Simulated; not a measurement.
# O on Ni(100): change of the work function, part 2 of 4

Aim: the work function of Ni(100) at several coverages of O (hollow site), and the dipole that each adsorbate carries.

Plane-wave DFT, PBE, built-in PAW.

So far, work function, upper face (eV): step 2 (the clean slab) 4.88.

### Step 3. The covered slab, k-mesh 4×4×1, coverage 0.111 ML

System of this step: Ni36O (O/Ni(100)). The cell holds 37 atoms: 36 Ni and 1 O. Its edges and angles: a = 7.467 Å, b = 7.467 Å, c = 24.091 Å, α = 90.0°, β = 90.0°, γ = 90.0°. Vacuum lies along c.

The clean slab as it ended is repeated in the plane and the adsorbate is set on one face; the cell's size fixes the coverage, and the k-mesh shrinks with it to keep the sampling density about even. Adsorbate and upper layers relax, since the dipole depends on the height.

File input.yaml:

```yaml
crystal:
  lattice:
    - [7.4670476094, 0.0, 0.0]
    - [0.0, 7.4670476094, 0.0]
    - [0.0, 0.0, 24.0913370967]
  atoms:
    - { symbol: Ni, position: [0.1666666667, 0.1666666667, 0.3735782686], spin: 0.76 }
    - { symbol: Ni, position: [0.0, 0.0, 0.4466335744], spin: 0.69 }
    - { symbol: Ni, position: [0.1666666667, 0.1666666667, 0.520608255], spin: 0.7 }
    - { symbol: Ni, position: [0.0, 0.0, 0.5909020969], spin: 0.76 }
    - { symbol: Ni, position: [0.1666666667, 0.5, 0.3735782686], spin: 0.76 }
    - { symbol: Ni, position: [0.0, 0.3333333333, 0.4466335744], spin: 0.69 }
    - { symbol: Ni, position: [0.1666666667, 0.5, 0.520608255], spin: 0.7 }
    - { symbol: Ni, position: [0.0, 0.3333333333, 0.5909020969], spin: 0.76 }
    - { symbol: Ni, position: [0.1666666667, 0.8333333333, 0.3735782686], spin: 0.76 }
    - { symbol: Ni, position: [0.0, 0.6666666667, 0.4466335744], spin: 0.69 }
    - { symbol: Ni, position: [0.1666666667, 0.8333333333, 0.520608255], spin: 0.7 }
    - { symbol: Ni, position: [0.0, 0.6666666667, 0.5909020969], spin: 0.76 }
    - { symbol: Ni, position: [0.5, 0.1666666667, 0.3735782686], spin: 0.76 }
    - { symbol: Ni, position: [0.3333333333, 0.0, 0.4466335744], spin: 0.69 }
    - { symbol: Ni, position: [0.5, 0.1666666667, 0.520608255], spin: 0.7 }
    - { symbol: Ni, position: [0.3333333333, 0.0, 0.5909020969], spin: 0.76 }
    - { symbol: Ni, position: [0.5, 0.5, 0.3735782686], spin: 0.76 }
    - { symbol: Ni, position: [0.3333333333, 0.3333333333, 0.4466335744], spin: 0.69 }
    - { symbol: Ni, position: [0.5, 0.5, 0.520608255], spin: 0.7 }
    - { symbol: Ni, position: [0.3333333333, 0.3333333333, 0.5909020969], spin: 0.76 }
    - { symbol: Ni, position: [0.5, 0.8333333333, 0.3735782686], spin: 0.76 }
    - { symbol: Ni, position: [0.3333333333, 0.6666666667, 0.4466335744], spin: 0.69 }
    - { symbol: Ni, position: [0.5, 0.8333333333, 0.520608255], spin: 0.7 }
    - { symbol: Ni, position: [0.3333333333, 0.6666666667, 0.5909020969], spin: 0.76 }
    - { symbol: Ni, position: [0.8333333333, 0.1666666667, 0.3735782686], spin: 0.76 }
    - { symbol: Ni, position: [0.6666666667, 0.0, 0.4466335744], spin: 0.69 }
    - { symbol: Ni, position: [0.8333333333, 0.1666666667, 0.520608255], spin: 0.7 }
    - { symbol: Ni, position: [0.6666666667, 0.0, 0.5909020969], spin: 0.76 }
    - { symbol: Ni, position: [0.8333333333, 0.5, 0.3735782686], spin: 0.76 }
    - { symbol: Ni, position: [0.6666666667, 0.3333333333, 0.4466335744], spin: 0.69 }
    - { symbol: Ni, position: [0.8333333333, 0.5, 0.520608255], spin: 0.7 }
    - { symbol: Ni, position: [0.6666666667, 0.3333333333, 0.5909020969], spin: 0.76 }
    - { symbol: Ni, position: [0.8333333333, 0.8333333333, 0.3735782686], spin: 0.76 }
    - { symbol: Ni, position: [0.6666666667, 0.6666666667, 0.4466335744], spin: 0.69 }
    - { symbol: Ni, position: [0.8333333333, 0.8333333333, 0.520608255], spin: 0.7 }
    - { symbol: Ni, position: [0.6666666667, 0.6666666667, 0.5909020969], spin: 0.76 }
    - { symbol: O, position: [0.1666666667, 0.1666666667, 0.6264217314] }
magnetization:
  spin_polarized: true
kpoints:
  mp_grid: { grid: [4, 4, 1] }
hamiltonian:
  xc: pbe
scf:
  occupations: { method: fermi_dirac, width: 0.1 }
  convergence: { dr2_threshold: 1.0e-08 }
efield:
  axis: 3
  dipole_correction: true
  ramp_position: 0.97
  ramp_width: 0.06
relax:
  f_tol: 0.02
  max_steps: 60
  constraints:
    - { sites: [0, 1, 4, 5, 8, 9, 12, 13, 16, 17, 20, 21, 24, 25, 28, 29, 32, 33] }
output:
  write_potential: true
  write_density: true
  volumetric_format: npy
```

Launch:

```console
> dft run input.yaml --threads 4 --pin off --max-ram 16384MiB --backend cpu --events-out ev --progress --plain --runs-dir out
```

Numbers of over 12 decimals in the logs are rounded to 6 here.

What it wrote:

```text
[...]
Crystal: 37 atoms, lattice volume = 1343.256 Å³
Basis set: ecut = 420 eV, 26305 PW (Γ), exchange–correlation on 100×100×324 points (8 copies of the dense FFT grid, shifted against one another)
Bands: 409, of which v1, the nominal top of the filled ones, is band 327 counted from 1 (326 counted from 0)
Symmetry: 8 space group operations
k-points: 6 of 16
[...]
Starting moments: Σ|m| = 26.19 μB on 36 of 37 sites
[...]
SCF iter   1: F=—  HF=-210747.571827 eV  |F-HF|=—  |Δ(HF+E_count)|=         —  Δρ=2.52e-2 (↑1.57e-2 ↓2.52e-2)  dr2=3.44e1  dr2_m=2.36e0  M=27.941 μB ∫|m|=29.171 μB  β_m=1.00  ethr=3.10e-3  p=-0.000 e·Å  D=-1.50e-6 V/Å  ΔV_dip=0.00 eV  dr2_dipole=6.14e-2  V_vac-E_F(+/−)=7.12/7.12 eV  ⟨swp⟩=8.8  Hψ=24324  notcnv=0  defer=399
[...]
SCF iter  19: F=-210782.686885 eV  HF=-210782.686885 eV  |F-HF|=4.66e-10  |Δ(HF+E_count)|=   1.71e-8  Δρ=3.94e-7 (↑1.45e-7 ↓3.94e-7)  dr2=5.23e-9  dr2_m=3.35e-10  M=24.376 μB ∫|m|=27.611 μB  ethr=1.00e-12  p=-0.040 e·Å  D=-5.40e-3 V/Å  ΔV_dip=0.13 eV  dr2_dipole=7.06e-10  V_vac-E_F(+/−)=5.01/4.88 eV  ⟨swp⟩=6.2  Hψ=31036  notcnv=0
SCF 1 converged in 19 iterations: F = -210782.686885 eV  dr2 = 5.23e-9
[...]
relax step   1: F+E_penalty+E_count = -210782.68688485 eV  Δ(F+E_penalty+E_count) = +0.000e0 eV  max|allowed force component| = 1.110e0 eV/Å  Δτ_max = 0.0000 Å  (19 SCF iters, accepted)
[...]
SCF iter  14: F=-210782.745804 eV  HF=-210782.745804 eV  |F-HF|=5.82e-10  |Δ(HF+E_count)|=   2.27e-9  Δρ=2.30e-7 (↑1.32e-7 ↓2.30e-7)  dr2=1.58e-9  dr2_m=9.96e-11  M=24.379 μB ∫|m|=27.616 μB  ethr=1.00e-12  p=-0.041 e·Å  D=-5.57e-3 V/Å  ΔV_dip=0.13 eV  dr2_dipole=1.23e-10  V_vac-E_F(+/−)=5.02/4.88 eV  ⟨swp⟩=6.3  Hψ=29687  notcnv=0
SCF 2 converged in 14 iterations: F = -210782.745804 eV  dr2 = 1.58e-9
[...]
relax step   2: F+E_penalty+E_count = -210782.74580405 eV  Δ(F+E_penalty+E_count) = -5.892e-2 eV  max|allowed force component| = 7.612e-1 eV/Å  Δτ_max = 0.0233 Å  (14 SCF iters, accepted)
SCF iter   1: F=—  HF=-210782.803037 eV  |F-HF|=—  |Δ(HF+E_count)|=         —  Δρ=1.88e-3 (↑1.29e-3 ↓1.88e-3)  dr2=5.98e-2  dr2_m=8.78e-3  M=24.358 μB ∫|m|=27.593 μB  β_m=1.00  ethr=1.05e-4  p=-0.041 e·Å  D=-5.57e-3 V/Å  ΔV_dip=0.13 eV  dr2_dipole=1.16e-3  V_vac-E_F(+/−)=5.02/4.89 eV  ⟨swp⟩=4.9  Hψ=13026  notcnv=0  defer=566
[...]
SCF iter  15: F=-210782.796547 eV  HF=-210782.796547 eV  |F-HF|=2.91e-11  |Δ(HF+E_count)|=   4.80e-9  Δρ=2.68e-7 (↑1.53e-7 ↓2.68e-7)  dr2=1.40e-9  dr2_m=1.34e-10  M=24.369 μB ∫|m|=27.601 μB  ethr=1.00e-12  p=-0.043 e·Å  D=-5.76e-3 V/Å  ΔV_dip=0.14 eV  dr2_dipole=3.03e-11  V_vac-E_F(+/−)=5.02/4.88 eV  ⟨swp⟩=6.5  Hψ=31640  notcnv=0
SCF 3 converged in 15 iterations: F = -210782.796547 eV  dr2 = 1.40e-9
[...]
relax step   3: F+E_penalty+E_count = -210782.79654716 eV  Δ(F+E_penalty+E_count) = -5.074e-2 eV  max|allowed force component| = 9.737e-2 eV/Å  Δτ_max = 0.0589 Å  (15 SCF iters, accepted)
SCF iter   1: F=—  HF=-210782.798478 eV  |F-HF|=—  |Δ(HF+E_count)|=         —  Δρ=3.69e-4 (↑2.47e-4 ↓3.69e-4)  dr2=2.23e-3  dr2_m=2.92e-4  M=24.351 μB ∫|m|=27.586 μB  β_m=1.00  ethr=3.21e-6  p=-0.043 e·Å  D=-5.76e-3 V/Å  ΔV_dip=0.14 eV  dr2_dipole=4.13e-5  V_vac-E_F(+/−)=5.02/4.88 eV  ⟨swp⟩=4.2  Hψ=11239  notcnv=0  defer=554
[...]
SCF iter  12: F=-210782.797526 eV  HF=-210782.797526 eV  |F-HF|=2.24e-9  |Δ(HF+E_count)|=   2.12e-8  Δρ=3.10e-7 (↑1.16e-7 ↓3.10e-7)  dr2=1.50e-9  dr2_m=1.50e-10  M=24.357 μB ∫|m|=27.590 μB  ethr=1.00e-12  p=-0.040 e·Å  D=-5.37e-3 V/Å  ΔV_dip=0.13 eV  dr2_dipole=4.83e-15  V_vac-E_F(+/−)=5.01/4.88 eV  ⟨swp⟩=6.4  Hψ=28989  notcnv=0
SCF 4 converged in 12 iterations: F = -210782.797526 eV  dr2 = 1.50e-9
[...]
relax step   4: F+E_penalty+E_count = -210782.79752551 eV  Δ(F+E_penalty+E_count) = -9.784e-4 eV  max|allowed force component| = 5.960e-3 eV/Å  Δτ_max = 0.0093 Å  (12 SCF iters, accepted)
NSCF: frozen V_eff on 6 k-points
the search or the solves at the SCF's close seem to have found levels that the self-consistency loop had missed (the run counts 6). By its estimate they hold under 1e-12 electrons; where the run keeps them, the occupations were computed again with them
WARN: The input density's exchange-correlation potential varies sharply where the density is thin. Do not read a vacuum level from v_tot or v_xc, or from such a field of the output density. On a cell that repeats whose density bears no net charge and no dipole along the vacuum's axis use v_es (v_loc + v_h of the components); under efield.dipole_correction with no amplitude use v_es + v_field, which holds any external [...]
SCF converged after 12 iterations
Magnetization: 24.3575 μB (339.1787 up, 314.8213 down)
Absolute magnetization: 27.6155 μB (∫|ρ↑−ρ↓|, with the PAW one-centre terms)
[...]
Per-site moments (μB) at R_I (Å): [(0.762293, 1.026719), (0.706839, 1.010007), (0.771295, 1.010007), (0.596968, 0.802609), (0.756981, 1.026719), (0.706839, 1.010007), (0.730220, 1.007400), (0.596968, 0.802609), (0.756981, 1.026719), (0.688252, 1.026719), (0.730220, 1.007400), (0.749224, 1.002876), (0.756981, 1.026719), (0.706839, 1.010007), (0.730220, 1.007400), (0.596968, 0.802609), (0.760580, 1.026719), (0.706839,  [...]
Free energy (F): -210782.797526 eV
[...]
Internal energy: -210780.649550 eV  (E = F + TS)
E sigma→0 (E₀):  -210781.723538 eV
Entropy (-TS):   -2.147976 eV (-58.053 meV/atom)
Fermi energy:    1.925712 eV
Dipole field:    D = -0.005374 V/Å  (p = -0.039896 e·Å, saw-weighted, corrected)
Work function:   Φ+ = 5.0119 eV   Φ− = 4.8824 eV
[...]
--- Forces (eV/Å), atoms counted from 1 ---
  atom   1  Ni    -0.00000000     0.00000000     0.30675540
  atom   2  Ni    -0.06251989    -0.06251989    -0.37224124
  atom   3  Ni    -0.00000000     0.00000000    -0.00355468
  atom   4  Ni     0.00092676     0.00092676    -0.00440218
  atom   5  Ni     0.00000000     0.00086771     0.32125115
  atom   6  Ni    -0.06251989     0.06251989    -0.37224124
  atom   7  Ni     0.00000000    -0.00548532    -0.00203954
  atom   8  Ni     0.00092676    -0.00092676    -0.00440218
  atom   9  Ni     0.00000000    -0.00086771     0.32125115
  atom  10  Ni    -0.04597828     0.00000000    -0.27493376
  atom  11  Ni     0.00000000     0.00548532    -0.00203954
  atom  12  Ni     0.00291182     0.00000000     0.00178042
  atom  13  Ni     0.00086771     0.00000000     0.32125115
  atom  14  Ni     0.06251989    -0.06251989    -0.37224124
  atom  15  Ni    -0.00548532     0.00000000    -0.00203954
  atom  16  Ni    -0.00092676     0.00092676    -0.00440218
  atom  17  Ni    -0.00106153    -0.00106153     0.34067598
  atom  18  Ni     0.06251989     0.06251989    -0.37224124
  atom  19  Ni    -0.00147155    -0.00147155    -0.00596013
  atom  20  Ni    -0.00092676    -0.00092676    -0.00440218
  atom  21  Ni    -0.00106153     0.00106153     0.34067598
  atom  22  Ni     0.04597828     0.00000000    -0.27493376
  atom  23  Ni    -0.00147155     0.00147155    -0.00596013
  atom  24  Ni    -0.00291182     0.00000000     0.00178042
  atom  25  Ni    -0.00086771     0.00000000     0.32125115
  atom  26  Ni     0.00000000    -0.04597828    -0.27493376
  atom  27  Ni     0.00548532     0.00000000    -0.00203954
  atom  28  Ni     0.00000000     0.00291182     0.00178042
  atom  29  Ni     0.00106153    -0.00106153     0.34067598
  atom  30  Ni     0.00000000     0.04597828    -0.27493376
  atom  31  Ni     0.00147155    -0.00147155    -0.00596013
  atom  32  Ni     0.00000000    -0.00291182     0.00178042
  atom  33  Ni     0.00106153     0.00106153     0.34067598
  atom  34  Ni     0.00000000     0.00000000    -0.31638134
  atom  35  Ni     0.00147155     0.00147155    -0.00596013
  atom  36  Ni    -0.00000000     0.00000000     0.00227497
  atom  37  O      0.00000000     0.00000000    -0.00561638
  max |Σ_I F_I| component: 7.75e-7 eV/Å
--- Band table (eV; the first three rows and the last of 12) ---
  k-point 0 ↑: bands = [... 323 lower, 1.2386, 1.2488, 1.2488, 1.2537, 1.3038, 1.3171, 1.3302, 1.3388, ... 78 higher]
  k-point 1 ↑: bands = [... 323 lower, 1.2658, 1.2697, 1.2829, 1.3110, 1.3131, 1.3223, 1.3264, 1.3315, ... 78 higher]
  k-point 2 ↑: bands = [... 323 lower, 1.2806, 1.2884, 1.2937, 1.3058, 1.3205, 1.3750, 1.3757, 1.3841, ... 78 higher]
  k-point 5 ↓: bands = [... 323 lower, 2.1094, 2.1269, 2.1649, 2.1649, 2.2224, 2.2268, 2.3194, 2.3258, ... 78 higher]
--- Relaxed structure (4 steps of the walk, 4 accepted, 0 SCFs on fresh bases) ---
  F+E_penalty+E_count = -210782.79752551 eV   max|allowed force component| = 5.960e-3 eV/Å
  atoms:
    - { symbol: Ni, position: [0.166667, 0.166667, 0.3735782686] }
    - { symbol: Ni, position: [1.6666659794015235e-11, 1.6666659794015235e-11, 0.446634] }
    - { symbol: Ni, position: [0.166667, 0.166667, 0.517291] }
    - { symbol: Ni, position: [0.000434044, 0.000434044, 0.593745] }
    - { symbol: Ni, position: [0.166667, 0.500000, 0.3735782686] }
    - { symbol: Ni, position: [1.6666659794015235e-11, 0.333333, 0.446634] }
    - { symbol: Ni, position: [0.166667, 0.500007, 0.520417] }
    - { symbol: Ni, position: [0.000434044, 0.332899, 0.593745] }
    - { symbol: Ni, position: [0.166667, 0.833333, 0.3735782686] }
    - { symbol: Ni, position: [1.6666659794015235e-11, 0.666667, 0.446634] }
    - { symbol: Ni, position: [0.166667, 0.833327, 0.520417] }
    - { symbol: Ni, position: [-0.00013748, 0.666667, 0.590666] }
    - { symbol: Ni, position: [0.500000, 0.166667, 0.3735782686] }
    - { symbol: Ni, position: [0.333333, 1.6666659794015235e-11, 0.446634] }
    - { symbol: Ni, position: [0.500007, 0.166667, 0.520417] }
    - { symbol: Ni, position: [0.332899, 0.000434044, 0.593745] }
    - { symbol: Ni, position: [0.500000, 0.500000, 0.3735782686] }
    - { symbol: Ni, position: [0.333333, 0.333333, 0.446634] }
    - { symbol: Ni, position: [0.498899, 0.498899, 0.521016] }
    - { symbol: Ni, position: [0.332899, 0.332899, 0.593745] }
    - { symbol: Ni, position: [0.500000, 0.833333, 0.3735782686] }
    - { symbol: Ni, position: [0.333333, 0.666667, 0.446634] }
    - { symbol: Ni, position: [0.498899, 0.834435, 0.521016] }
    - { symbol: Ni, position: [0.333471, 0.666667, 0.590666] }
    - { symbol: Ni, position: [0.833333, 0.166667, 0.3735782686] }
    - { symbol: Ni, position: [0.666667, 1.6666659794015235e-11, 0.446634] }
    - { symbol: Ni, position: [0.833327, 0.166667, 0.520417] }
    - { symbol: Ni, position: [0.666667, -0.00013748, 0.590666] }
    - { symbol: Ni, position: [0.833333, 0.500000, 0.3735782686] }
    - { symbol: Ni, position: [0.666667, 0.333333, 0.446634] }
    - { symbol: Ni, position: [0.834435, 0.498899, 0.521016] }
    - { symbol: Ni, position: [0.666667, 0.333471, 0.590666] }
    - { symbol: Ni, position: [0.833333, 0.833333, 0.3735782686] }
    - { symbol: Ni, position: [0.666667, 0.666667, 0.446634] }
    - { symbol: Ni, position: [0.834435, 0.834435, 0.521016] }
    - { symbol: Ni, position: [0.666667, 0.666667, 0.590620] }
    - { symbol: O, position: [0.166667, 0.166667, 0.628581] }
```

Wall time 56 min (4 threads of Arm Neoverse N1, shared host); peak memory 11 GiB; 3.6 h of CPU time.

The steps of the relaxation:

```
step  energy less that of the first step (eV)  largest force component (eV/Å)
   1                                   0.0000                          1.1097
   2                                  -0.0589                          0.7612
   3                                  -0.1097                          0.0974
   4                                  -0.1106                          0.0060
```

Forces are held to the 8 operations that the run works with; a distortion that breaks them can't arise in this run.

The atoms that moved most (Å):

```
atom      dx      dy      dz  length
 Ni3   0.000   0.000  -0.080   0.080
Ni20  -0.003  -0.003   0.068   0.069
Ni16  -0.003   0.003   0.068   0.069
 Ni8   0.003  -0.003   0.068   0.069
 Ni4   0.003   0.003   0.068   0.069
 O37   0.000   0.000   0.052   0.052
Ni19  -0.008  -0.008   0.010   0.015
Ni31   0.008  -0.008   0.010   0.015
```

Final coordinates:

```cif
data_structure
_symmetry_space_group_name_H-M 'P 1'
_symmetry_Int_Tables_number 1
_cell_length_a 7.4670
_cell_length_b 7.4670
_cell_length_c 24.0913
_cell_angle_alpha 90.000
_cell_angle_beta 90.000
_cell_angle_gamma 90.000
_cell_volume 1343.26
loop_
_atom_site_label
_atom_site_type_symbol
_atom_site_fract_x
_atom_site_fract_y
_atom_site_fract_z
_atom_site_occupancy
Ni1 Ni 0.16667 0.16667 0.37358 1
Ni2 Ni 0.00000 0.00000 0.44663 1
Ni3 Ni 0.16667 0.16667 0.51729 1
Ni4 Ni 0.00043 0.00043 0.59374 1
Ni5 Ni 0.16667 0.50000 0.37358 1
Ni6 Ni 0.00000 0.33333 0.44663 1
Ni7 Ni 0.16667 0.50001 0.52042 1
Ni8 Ni 0.00043 0.33290 0.59374 1
Ni9 Ni 0.16667 0.83333 0.37358 1
Ni10 Ni 0.00000 0.66667 0.44663 1
Ni11 Ni 0.16667 0.83333 0.52042 1
Ni12 Ni 0.99986 0.66667 0.59067 1
Ni13 Ni 0.50000 0.16667 0.37358 1
Ni14 Ni 0.33333 0.00000 0.44663 1
Ni15 Ni 0.50001 0.16667 0.52042 1
Ni16 Ni 0.33290 0.00043 0.59374 1
Ni17 Ni 0.50000 0.50000 0.37358 1
Ni18 Ni 0.33333 0.33333 0.44663 1
Ni19 Ni 0.49890 0.49890 0.52102 1
Ni20 Ni 0.33290 0.33290 0.59374 1
Ni21 Ni 0.50000 0.83333 0.37358 1
Ni22 Ni 0.33333 0.66667 0.44663 1
Ni23 Ni 0.49890 0.83443 0.52102 1
Ni24 Ni 0.33347 0.66667 0.59067 1
Ni25 Ni 0.83333 0.16667 0.37358 1
Ni26 Ni 0.66667 0.00000 0.44663 1
Ni27 Ni 0.83333 0.16667 0.52042 1
Ni28 Ni 0.66667 0.99986 0.59067 1
Ni29 Ni 0.83333 0.50000 0.37358 1
Ni30 Ni 0.66667 0.33333 0.44663 1
Ni31 Ni 0.83443 0.49890 0.52102 1
Ni32 Ni 0.66667 0.33347 0.59067 1
Ni33 Ni 0.83333 0.83333 0.37358 1
Ni34 Ni 0.66667 0.66667 0.44663 1
Ni35 Ni 0.83443 0.83443 0.52102 1
Ni36 Ni 0.66667 0.66667 0.59062 1
O37 O 0.16667 0.16667 0.62858 1
```

This step gave:

```yaml
energy_at_zero_smearing: -210781.7235 eV
total_moment: 24.36 μB
work_function_upper_face: 5.012 eV
work_function_lower_face: 4.882 eV
dipole_along_the_normal: -0.03990 e·Å
step_between_the_vacuum_levels: 0.1295 eV
```

Running mean over 1.76 Å of the planar mean; the ramp of the sawtooth is left out. The electron's electrostatic potential energy less the Fermi level by z:

z (Å), electron's electrostatic potential energy less the Fermi level (eV) and a bar from the least value:
```
        3        4.9 ##############################
        4        4.9 ##############################
        5        4.9 ##############################
        6        4.8 ##############################
        7        4.4 #############################
        8       -1.7 #################
        9       -9.9 #
       10      -10.3 #
       11      -10.3 #
       12      -10.3 #
       13      -10.6 
       14      -10.5 
       15       -5.5 ##########
       16        3.6 ###########################
       17        4.9 ##############################
       18        5.0 ##############################
       19        5.0 ##############################
       20        5.0 ##############################
       21        5.0 ##############################
```

Site moment by element, in μB:

```
element  atoms   mean  spread (r.m.s.)  least  largest
     Ni     36  0.711            0.052  0.597    0.771
      O      1  0.123            0.000  0.123    0.123
```

The atoms farthest from the mean of their element:

```
atom        x, y, z (Å)  site moment (μB)
 Ni8  0.00, 2.49, 14.30             0.597
 Ni4  0.00, 0.00, 14.30             0.597
Ni16  2.49, 0.00, 14.30             0.597
Ni20  2.49, 2.49, 14.30             0.597
 Ni3  1.24, 1.24, 12.46             0.771
 Ni1   1.24, 1.24, 9.00             0.762
Ni36  4.98, 4.98, 14.23             0.761
Ni17   3.73, 3.73, 9.00             0.761
```

The relaxation took 4 steps and lowered the energy by 0.11 eV; the largest force on the free atoms ends at 0.0060 eV/Å.

The covered face has 5.01 eV, +0.13 eV against the clean one; the bare back face has moved by -0.00 eV, a measure of how thin the slab is.

(Continued in part 3 of 4.)

[Logs are printed without paths, hosts, clocks, repeated set-up lines and the standing remarks that a program may print on its own settings, such as how far it seeks lower states.]

[Hosts, paths, dates, database ids (printed as entryN), source tags and the programs' standing remarks are cut or masked in the printed files.]

[Maps of the electrostatic potential energy from the program leave out the sawtooth potential of an applied field or a dipole correction, so their vacuum need not be flat; planar profiles and work functions include it.]
